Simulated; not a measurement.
The compound is RuSe2 (1T sheet).

The cell holds 3 atoms: 1 Ru and 2 Se. Cell: a = 3.488 Å, b = 3.488 Å, c = 29.947 Å, α = 90.0°, β = 90.0°, γ = 120.0°. Vacuum lies along c.

```xyz
3
Lattice="0.0000 2.4662 2.4662 2.4662 -2.4662 0.0000 17.2899 17.2899 -17.2899" Properties=species:S:1:pos:R:3
Ru    5.5060    5.5060   -5.5060
Se    7.9584    5.4921   -5.4921
Se    5.5199    5.5199   -3.0537
```

The structure was relaxed with LDA. The structure was generated from a model, not taken from a measurement. The runs that relaxed it are not among those shown. The program's search for lower electronic states was switched off, so nothing shows that the state found is the lowest. PAW set soft_2, made with PBE.

A constrained-RPA run (non-magnetic LDA; Ru t2g + anion p, bands v8 to c1, 6×6×1 mesh, medium accuracy) builds 9 functions on bands 6.6 eV wide, with 16.0 electrons in the window. The bare on-site interaction is 14.9 eV and the bare J 0.59 eV.

Question: What U and J survive the screening?

On the Ru t2g shell, U = 3.77 eV (25 % of the bare value), U′ = 2.90 eV, J = 0.42 eV.

The parent state is non-magnetic and the interaction static (zero frequency); U depends on the window and the orbitals, so it belongs to this model alone. A window that holds the anion p bands defines a model with explicit ligands; its U belongs to that model and is not the U of DFT+U.

Run time: 9.3 min on 4 threads of Arm Neoverse V1, shared host (SCF and constrained RPA, LDA, RuSe2, 3 atoms, k-mesh 12×12×1, cutoff 420 eV, screening k-mesh 6×6×1).

[Paths, hosts, dates, memory and timing lines, banners, echoed tables and standing remarks are left out of the program output.]

[Logs are printed without paths, hosts, clocks, repeated set-up lines and the standing remarks that a program may print on its own settings, such as how far it seeks lower states.]

[Runs of the session that timed out or met a known fault of the program may be left out.]

[Hosts, paths, dates, database ids (printed as entryN), source tags and the programs' standing remarks are cut or masked in the printed files.]
